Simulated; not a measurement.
# What ZrPbO3 in I4/mcm, a phase reached by a soft mode distorts into

Wanted: the energy along a soft mode of ZrPbO3 in I4/mcm, a phase reached by a soft mode and the structure at the end.

Program: an electronic-structure code. Level of theory: DFT LDA, scalar-relativistic, plane waves, PAW; PAW set soft_1. Results are calculated unless marked as measured.

Report form: the programs' logs are mostly left out.

The structure was built from a prototype and need not be the compound's stable phase.

## 1. The structure

It takes space group I4/mcm (No. 140, tetragonal). Conventional cell: a = 5.720 Å, b = 5.720 Å, c = 8.303 Å, α = 90.00°, β = 90.00°, γ = 90.00°. Nearest to Pb lie 4 O at 2.59 Å. Nearest to Zr lie 6 O at 2.08 Å. Nearest to O lie 2 Zr at 2.08 Å and 2 Pb at 2.59 Å. Nearest to O lie 2 Zr at 2.08 Å. Farther neighbours and most contacts between anions are not listed.

## 2. Modes at Γ

This phase was reached earlier by freezing in an unstable mode of a structure of higher symmetry and relaxing. Its zone-centre modes can show that it is still unstable.

Input file input.yaml:

```yaml
crystal:
  lattice:
    - [-2.8601501843, 2.8601501843, 4.1517477486]
    - [2.8601501843, -2.8601501843, 4.1517477486]
    - [2.8601501843, 2.8601501843, -4.1517477486]
  atoms:
    - { symbol: Pb, position: [0.75, 0.25, 0.5] }
    - { symbol: Pb, position: [0.25, 0.75, 0.5] }
    - { symbol: Zr, position: [0.0, 0.0, 0.0] }
    - { symbol: Zr, position: [0.5, 0.5, 0.0] }
    - { symbol: O, position: [0.6919149184, 0.1919149184, 0.8838298368] }
    - { symbol: O, position: [0.3080850816, 0.8080850816, 0.1161701633] }
    - { symbol: O, position: [0.75, 0.75, 0.0] }
    - { symbol: O, position: [0.25, 0.25, 0.0] }
    - { symbol: O, position: [0.1919149184, 0.3080850816, 0.5] }
    - { symbol: O, position: [0.8080850816, 0.6919149184, 0.5] }
kpoints:
  mp_grid: { grid: [8, 8, 8] }
hamiltonian:
  xc: lda
  pseudopotentials: { kind: paw, paw: { folder: soft_1 }, xc_functional: pbe }
scf:
  occupations: { method: fixed }
output:
  eigenvalues: true
phonons:
  method: dfpt
  dielectric: true
  rigid_motions: translations
```

Command:

```sh
$ dft run input.yaml --threads 4 --pin off --max-ram 16384MiB --backend cpu --events-out ev --progress --plain --runs-dir out
```

It took 15 min on 4 threads of Arm Neoverse V1, shared host; peak memory 6.9 GiB.

Numbers from this step:

```
gap on the k-mesh                                       : 2.013 eV
volume per atom                                         : 13.59 Å³
sum-rule residual before enforcement                    : 9.96e-5 eV/Å²
miss of the charge sum rule                             : 0.01641 e
estimated error of the dielectric tensor                : 0.02694
estimated error of the Born charges                     : 0.02649 e
point group                                             : 4/mmm
highest optical mode at the zone centre (no LO-TO term) : 798.8 cm⁻¹
lowest optical zone-centre mode                         : -100.6 cm⁻¹
mean high-frequency dielectric constant                 : 6.727
largest Born charge (third of the trace)                : 5.947 e
top of the zone-centre spectrum with the field          : 798.8 cm⁻¹
```

Without the LO-TO term. Patterns of degenerate modes are one choice out of their space. Modes at Γ, with each element's share of the kinetic energy (negative means imaginary):

```tsv
mode	frequency (cm⁻¹)	symmetry	Pb %	Zr %	O %
1	-100.6	Eg	17	0	83
2	-100.6	Eg	17	0	83
3	-89.9	A2u	28	5	67
4	-62.1	Eu	27	7	65
5	-62.1	Eu	27	7	65
6	0.0	acoustic	60	26	14
7	0.0	acoustic	60	26	14
8	0.0	acoustic	60	26	14
9	58.4	B2g	99	0	1
10	76.2	Eg	81	0	19
11	76.2	Eg	81	0	19
12	161.0	Eu	12	53	34
13	161.0	Eu	12	53	34
14	166.6	A2u	12	65	23
15	203.3	Eu	0	19	80
16	203.3	Eu	0	19	80
17	236.5	B1u	0	0	100
18	265.5	A1g	0	0	100
19	292.5	A1u	0	100	0
20	298.4	Eu	0	90	9
21	298.4	Eu	0	90	9
22	303.7	Eg	1	0	99
23	303.7	Eg	1	0	99
24	343.5	B2g	1	0	99
25	499.2	Eu	0	4	96
26	499.2	Eu	0	4	96
27	527.1	A2u	0	4	96
28	566.1	B1g	0	0	100
29	569.9	A2g	0	0	100
30	798.8	A2g	0	0	100
```

Displacements in mode 1 (-100.6 cm⁻¹), the largest set to 1:
```
Pb1  0.16  0.12  0.00
Pb2 -0.16 -0.12  0.00
Zr3  0.00  0.00  0.00
Zr4  0.00  0.00  0.00
O5   0.00  0.00 -0.95
O6   0.00  0.00  0.95
O7  -1.00  0.77  0.00
O8   1.00 -0.77  0.00
O9   0.00  0.00 -0.12
O10  0.00  0.00  0.12
```

Displacements in mode 24 (343.5 cm⁻¹), the largest set to 1:
```
Pb1  0.00  0.00 -0.06
Pb2  0.00  0.00  0.06
Zr3  0.00  0.00  0.00
Zr4  0.00  0.00  0.00
O5   1.00  1.00  0.00
O6  -1.00 -1.00  0.00
O7   0.00  0.00  0.00
O8   0.00  0.00  0.00
O9   1.00 -1.00  0.00
O10 -1.00  1.00  0.00
```

Before it was imposed, the acoustic sum rule was missed by 1.0e-4 eV/Å² and the charge sum rule by 0.016 e. Small misses are needed for a sound result but don't prove that mesh and cutoff are converged. The lowest optical mode is imaginary, 100.6i cm⁻¹, so the energy falls along it.

## 3. The mode frozen in, largest atomic shift 0 Å

The mode followed lies at Γ with frequency 100.6i cm⁻¹ and is 2-fold degenerate, the softest among the wavevectors solved. At small amplitude the distorted cell has space group no. 12 by a symmetry search on the positions. The undistorted cell that holds it gives the zero of energy on the same k mesh.

Edit input.yaml of step 2 so:

```diff
@@ -22,8 +22,6 @@
 scf:
-  occupations: { method: fixed }
+  occupations: { method: gaussian, width: 0.02 }
 output:
+  forces: true
+  stress: true
   eigenvalues: true
-phonons:
-  method: dfpt
-  dielectric: true
-  rigid_motions: translations
```

The job ended after 6.8 s (4 threads; peak memory 0.66 GiB).

This step gave:

```yaml
pressure: -0.006480 GPa
energy_from_the_undistorted_cell: 0 meV/atom
```

At this level the gap is 2.01 eV on the k-mesh of the self-consistent run, which can miss the band edges.

## 4. The mode frozen in, largest atomic shift 0.22 Å

The atoms are moved along the unstable eigenvector, the largest shift by 0.22 Å, with the cell fixed.

input.yaml, the sections that differ from step 3:

```yaml
crystal:
  lattice:
    - [-2.8601501843, 2.8601501843, 4.1517477486]
    - [2.8601501843, -2.8601501843, 4.1517477486]
    - [2.8601501843, 2.8601501843, -4.1517477486]
  atoms:
    - { symbol: Pb, position: [0.7456366272, 0.2543633728, 0.5] }
    - { symbol: Pb, position: [0.2543633728, 0.7456366272, 0.5] }
    - { symbol: Zr, position: [0.0, 0.0, 0.0] }
    - { symbol: Zr, position: [0.5, 0.5, 0.0] }
    - { symbol: O, position: [0.6919149184, 0.1919149184, 0.8838298368] }
    - { symbol: O, position: [0.3080850816, 0.8080850816, 0.1161701633] }
    - { symbol: O, position: [0.7228050134, 0.7228050134, -0.0543899732] }
    - { symbol: O, position: [0.2771949866, 0.2771949866, 0.0543899732] }
    - { symbol: O, position: [0.1718326976, 0.2880028608, 0.5] }
    - { symbol: O, position: [0.8281673024, 0.7119971392, 0.5] }
# kpoints, hamiltonian, scf, output: as in step 3
```

Wall time 17 s (4 threads); peak memory 0.98 GiB.

Numbers from this step:

| Property | Result |
| --- | --- |
| pressure | -0.2875 GPa |
| gap on the k-mesh | 1.970 eV |
| energy from the undistorted cell | -3.524 meV/atom |

The energy, extrapolated to zero smearing, is -3.52 meV/atom against the undistorted cell.

The run ends at a pressure of -0.29 GPa, with forces up to 0.25 eV/Å.

## 5. Energy along the mode, all amplitudes (two of the runs are shown above)

An imaginary frequency means negative curvature, so the energy should fall and then rise again as anharmonic terms take over.

This step gave:

| Property | Result |
| --- | --- |
| depth at the lowest point sampled | 3.524 meV/atom |
| largest atomic shift at that point | 0.22 Å |

Table of energy from the parent by largest atomic shift:

```tsv
largest atomic shift (Å)	energy from the parent (meV/atom)
0.000	0
0.040	-0.18
0.080	-0.692
0.140	-1.90
0.220	-3.52
0.320	-3.14
0.450	8.28
```

Displacement at unit largest shift by atom:

```tsv
atom	x (Å)	y (Å)	z (Å)	size
Pb1	0.113	-0.113	0.000	0.160
Pb2	-0.113	0.113	0.000	0.160
Zr3	0.000	0.000	0.000	0.000
Zr4	0.000	0.000	0.000	0.000
O5	0.000	0.000	0.000	0.000
O6	0.000	0.000	0.000	0.000
O7	-0.707	-0.707	0.000	1.000
O8	0.707	0.707	0.000	1.000
O9	0.000	0.000	-0.758	0.758
O10	0.000	0.000	0.758	0.758
```

The lowest of the steps tried is at 0.22 Å, 3.52 meV/atom below the parent; the bottom of the well need not coincide with a step.

## 6. Relaxation from the frozen mode

Starting from the lowest point found, all atoms and the cell are let go, so that strain and other modes of the same symmetry can join in.

Edit input.yaml of step 4 so:

```diff
@@ -22,3 +22,3 @@
 scf:
-  occupations: { method: gaussian, width: 0.02 }
+  occupations: { method: fixed }
 output:
@@ -27 +27,6 @@
   eigenvalues: true
+relax:
+  adjacent_minimum: "off"
+  f_tol: 0.002
+  max_steps: 120
+  cell: { stress_tol: 0.03 }
```

Elapsed: 3 min, on 4 threads; peak memory 1 GiB.

The steps of the relaxation:

```tsv
step	energy less that of the first step (eV)	largest force component (eV/Å)	pressure (GPa)	volume (Å³)
1	0.0000	0.1664	-0.29	135.85
2	-0.0055	0.2246	0.20	135.82
3	-0.0277	0.1112	-0.03	135.93
4	-0.0507	0.0745	-0.11	135.95
5	-0.0618	0.0051	0.14	135.88
6	-0.0613	0.0011	-0.14	136.10
7	-0.0616	0.0003	0.00	136.00
8*	-0.0629	0.0005	0.01	136.00
9	-0.0629	0.0005	0.00	136.01
10*	-0.0629	0.0005	0.00	136.01
```

Relaxation steps marked * repeat the geometry before them on a plane-wave basis chosen anew for their cell, so energy and pressure can jump there.

The run keeps the 4 symmetry operations that it works with, so distortions that break them were not tested.

```tsv
cell as run	before	after	change
a (Å)	5.796	5.829	+0.6 %
b (Å)	5.796	5.771	-0.4 %
c (Å)	5.796	5.759	-0.6 %
α (°)	120.87	120.07	-0.7 %
β (°)	120.87	120.41	-0.4 %
γ (°)	88.51	89.99	+1.7 %
volume (Å³/atom)	13.59	13.60	+0.1 %
```

The atoms that moved most (Å, as changes of fractional coordinates times the final cell):

```tsv
atom	dx	dy	dz	length
O10	0.104	-0.104	0.162	0.219
O9	-0.104	0.104	-0.162	0.219
O7	-0.117	-0.117	0.000	0.165
O8	0.117	0.117	0.000	0.165
O6	-0.059	-0.059	0.000	0.084
O5	0.059	0.059	0.000	0.084
Pb1	0.027	-0.027	-0.073	0.083
Pb2	-0.027	0.027	0.073	0.083
```

This step gave:

```yaml
pressure: -0.001015 GPa
gap_on_the_k_mesh: 2.013 eV
volume_per_atom: 13.60 Å³
```

The distorted start has space group C2/m; the relaxation ends in Imma.

## 7. The new phase in its own primitive cell

The relaxed structure is symmetrised, reduced to its primitive cell and relaxed tightly, as its phonons need.

input.yaml, the sections that differ from step 6:

```yaml
crystal:
  lattice:
    - [-2.8856698747, 4.0428980583, 2.9144879001]
    - [2.8856698747, -4.0428980583, 2.9144879001]
    - [2.8856698747, 4.0428980583, -2.9144879001]
  atoms:
    - { symbol: Pb, position: [0.2321165834, 0.9821165834, 0.25] }
    - { symbol: Pb, position: [0.7678834166, 0.0178834166, 0.75] }
    - { symbol: Zr, position: [0.5, 0.5, 0.0] }
    - { symbol: Zr, position: [0.0, 0.5, 0.5] }
    - { symbol: O, position: [0.2023139501, 0.5, 0.2023139501] }
    - { symbol: O, position: [0.7976860499, 0.5, 0.7976860499] }
    - { symbol: O, position: [0.2023139501, 0.0, 0.7023139501] }
    - { symbol: O, position: [0.7976860499, 0.0, 0.2976860499] }
    - { symbol: O, position: [0.6701030284, 0.4201030284, 0.25] }
    - { symbol: O, position: [0.3298969716, 0.5798969716, 0.75] }
relax:
  adjacent_minimum: "off"
  f_tol: 0.001
  max_steps: 60
  cell: { stress_tol: 0.01 }
# kpoints, hamiltonian, scf, output: as in step 6
```

Elapsed: 48 s, on 4 threads; peak memory 0.82 GiB.

Little changed from the start: no atom moved by 0.005 Å and no cell edge by 0.1 %.

Numbers from this step:

- pressure: 1.29e-4 GPa
- direct gap on mesh: 2.154 eV

The largest force component left is 0.40 meV/Å and the pressure is 0.000 GPa, within the tolerances set. The cell now holds 13.60 Å³/atom.

## 8. Modes of the new phase

A relaxed structure may still be a saddle point, so its zone-centre modes are computed. The response to a homogeneous field gives the Born charges and the dielectric tensor.

Input file input.yaml:

```yaml
crystal:
  lattice:
    - [-2.8856125999, 4.0428159524, 2.9145769607]
    - [2.8856125999, -4.0428159524, 2.9145769607]
    - [2.8856125999, 4.0428159524, -2.9145769607]
  atoms:
    - { symbol: Pb, position: [0.2320841919, 0.9820841919, 0.25] }
    - { symbol: Pb, position: [0.7679158081, 0.0179158081, 0.75] }
    - { symbol: Zr, position: [0.5, 0.5, 0.0] }
    - { symbol: Zr, position: [0.0, 0.5, 0.5] }
    - { symbol: O, position: [0.2023440045, 0.5, 0.2023440045] }
    - { symbol: O, position: [0.7976559955, 0.5, 0.7976559955] }
    - { symbol: O, position: [0.2023440045, 0.0, 0.7023440045] }
    - { symbol: O, position: [0.7976559955, 0.0, 0.2976559955] }
    - { symbol: O, position: [0.670093688, 0.420093688, 0.25] }
    - { symbol: O, position: [0.329906312, 0.579906312, 0.75] }
kpoints:
  mp_grid: { grid: [8, 8, 8] }
hamiltonian:
  xc: lda
  pseudopotentials: { kind: paw, paw: { folder: soft_1 }, xc_functional: pbe }
scf:
  occupations: { method: fixed }
output:
  eigenvalues: true
phonons:
  method: dfpt
  dielectric: true
  rigid_motions: translations
```

The job ended after 21 min (4 threads; peak memory 7.4 GiB).

Numbers from this step:

```yaml
sum_rule_residual_before_enforcement: 6.47e-5 eV/Å²
miss_of_the_charge_sum_rule: 0.01855 e
estimated_error_of_the_dielectric_tensor: 0.02307
estimated_error_of_the_born_charges: 0.02598 e
point_group: mmm
highest_optical_mode_at_the_zone_centre_no_lo_to_term: 784.3 cm⁻¹
lowest_optical_zone_centre_mode: -57.12 cm⁻¹
mean_high_frequency_dielectric_constant: 6.583
largest_born_charge_third_of_the_trace: 5.985 e
top_of_the_zone_centre_spectrum_with_the_field: 784.3 cm⁻¹
```

Without the LO-TO term. Patterns of degenerate modes are one choice out of their space. The modes at Γ (shares of kinetic energy by element, %) (negative means imaginary):

```tsv
mode	frequency (cm⁻¹)	symmetry	Pb %	Zr %	O %
1	-57.1	B3u	30	9	61
2	0.0	acoustic	60	26	14
3	0.0	acoustic	60	26	14
4	0.0	acoustic	60	26	14
5	47.9	B2g	92	0	8
6	73.2	B3g	99	0	1
7	77.2	B1u	36	18	47
8	78.7	Ag	99	0	1
9	94.0	B2u	37	24	39
10	109.8	B1g	0	0	100
11	142.6	B2g	6	0	94
12	156.3	B3u	0	1	99
13	173.2	B3u	10	60	30
14	174.9	B2u	2	51	48
15	182.6	B1u	4	59	37
16	217.9	Au	0	3	97
17	262.4	Ag	0	0	100
18	272.7	B1u	0	31	69
19	279.6	Au	0	97	3
20	295.3	B2u	1	96	3
21	303.1	B3g	1	0	99
22	307.6	B2g	2	0	98
23	308.6	B1u	0	63	37
24	343.5	Ag	1	0	99
25	478.0	B2u	0	3	97
26	484.9	B3u	0	4	96
27	513.6	B1u	0	3	97
28	554.8	B3g	0	0	100
29	556.1	B1g	0	0	100
30	784.3	B3g	0	0	100
```

Optical modes at the zone centre, without and with the macroscopic field of the longitudinal modes; each column is sorted by frequency, so a row need not hold one and the same mode. Modes with and without the field, by row:

```tsv
rank among optical modes	no field (cm⁻¹)	q along (1, 0, 0) (cm⁻¹)	q along (0, 1, 0) (cm⁻¹)	q along (0, 0, 1) (cm⁻¹)
1	-57.1	47.9	-57.1	-57.1
2	47.9	73.2	47.9	47.9
3	73.2	77.2	73.2	73.2
4	77.2	78.7	77.2	78.7
5	78.7	94	78.7	94
6	94	102.2	109.8	109.8
7	109.8	109.8	116.1	121.8
8	142.6	142.6	142.6	142.6
9	156.3	159.5	156.3	156.3
10	173.2	174.9	173.2	173.2
11	174.9	182.6	182.6	174.9
12	182.6	217.9	217.9	217.9
13	217.9	262.4	262.4	262.4
14	262.4	272.7	272.7	269
15	272.7	279.6	279.6	279.6
16	279.6	295.3	279.9	295.3
17	295.3	303.1	303.1	297.1
18	303.1	307.6	307.6	303.1
19	307.6	308.6	308.6	307.6
20	308.6	336.3	343.5	343.5
21	343.5	343.5	365.7	388.7
22	478	478	484.9	478
23	484.9	513.6	513.6	484.9
24	513.6	554.8	554.8	554.8
25	554.8	556.1	556.1	556.1
26	556.1	639.7	643.8	658.8
27	784.3	784.3	784.3	784.3
```

Born charge (rows field, columns displacement) (e), principal values of the symmetric part by kind of site:

```tsv
atom	atoms with these values	low	middle	high	mean
Pb1	2	3.21	3.72	3.90	3.61
Zr3	2	5.66	5.75	6.55	5.99
O5	4	-4.54	-2.62	-2.43	-3.20
O9	2	-4.69	-2.74	-2.17	-3.20
```

In full for Zr3:

```
5.66 0.00 0.00
0.00 6.34 0.43
0.00 0.27 5.95
```

High-frequency dielectric tensor:

```
6.48 0.00 0.00
0.00 6.62 0.00
0.00 0.00 6.64
```

Transverse modes; imaginary modes are left out. Infrared lines, with heights relative to the strongest:

```tsv
position (cm⁻¹)	relative intensity
48	0.0
73	0.0
77	53
79	0.0
94	33
110	0.0
143	0.0
156	11
173	55
175	100
183	88
218	0.0
262	0.0
273	3.1
280	0.0
295	12
303	0.0
308	0.0
309	9.4
344	0.0
478	70
485	72
514	64
555	0.0
556	0.0
784	0.0
```

Before it was imposed, the acoustic sum rule was missed by 6.5e-5 eV/Å² and the charge sum rule by 0.019 e. Small misses are needed for a sound result but don't prove that mesh and cutoff are converged. The lowest optical mode is imaginary, 57.1i cm⁻¹, so the energy falls along it.

## 9. The phases reached

The phases reached along the modes that were followed are set side by side.

Energies are those of the first relaxation, on the mesh of the frozen mode; space group, volume and gap are those of the last relaxation. Phases, by row:

```tsv
mode frozen in	space group	energy from parent (meV/atom)	volume (Å³/atom)	gap on mesh (eV)	lowest zone-centre optical mode (cm⁻¹)	largest shift (Å)
parent	I4/mcm	0	13.59	2.013	–	–
q = (0, 0, 0), 101i cm⁻¹	C2/c	-6.56	13.6	2.396	-79.2	0.327
q = (0, 0, 0), 101i cm⁻¹	Imma	-9.81	13.6	2.013	-57.1	0.385
```

## 10. What came out

```yaml
unstable_mode_of_the_parent: q = (0, 0, 0), 101i cm⁻¹
depth_at_the_lowest_point_sampled: 3.52 meV/atom
largest_atomic_shift_at_that_point: 0.22 Å
space_group_reached_within_0p01_a: Imma
energy_gained_over_the_parent_first_relaxation_on_the_mesh_of_the_frozen_mode: 9.81 meV/atom
volume_per_atom_phase_reached: 13.6 Å³
gap_on_the_k_mesh_phase_reached: 2.01 eV
lowest_optical_zone_centre_mode_phase_reached: -57.1 cm⁻¹
highest_optical_mode_at_the_zone_centre_no_lo_to_term_phase_reached: 784 cm⁻¹
```

Along this mode the structure falls into Imma, 9.81 meV/atom below the parent. At the parent's cell the well is 3.524 meV/atom deep on the steps tried, with its lowest point at a shift of 0.22 Å. Relaxing atoms and cell changes the gain by +6.29 meV/atom against the lowest step (energies at zero smearing). Most of the total comes from this relaxation. The new phase still has an imaginary mode at the zone centre of its cell, so it is a saddle point on the way to a lower structure. Of the 2 patterns followed to their end from this parent, this one reaches the lowest energy. Each path keeps the symmetry of its pattern, so a lower phase may lie along a pattern not tried. Spin-orbit coupling is left out, which can matter for the heavy elements here. The PAW files were made for PBE and serve the other functionals too. The starting cell was built on a prototype and not taken from a measurement, so the phase need not exist.

[Logs are printed without paths, hosts, clocks, repeated set-up lines and the standing remarks that a program may print on its own settings, such as how far it seeks lower states.]

[Hosts, paths, dates, database ids (printed as entryN), source tags and the programs' standing remarks are cut or masked in the printed files.]
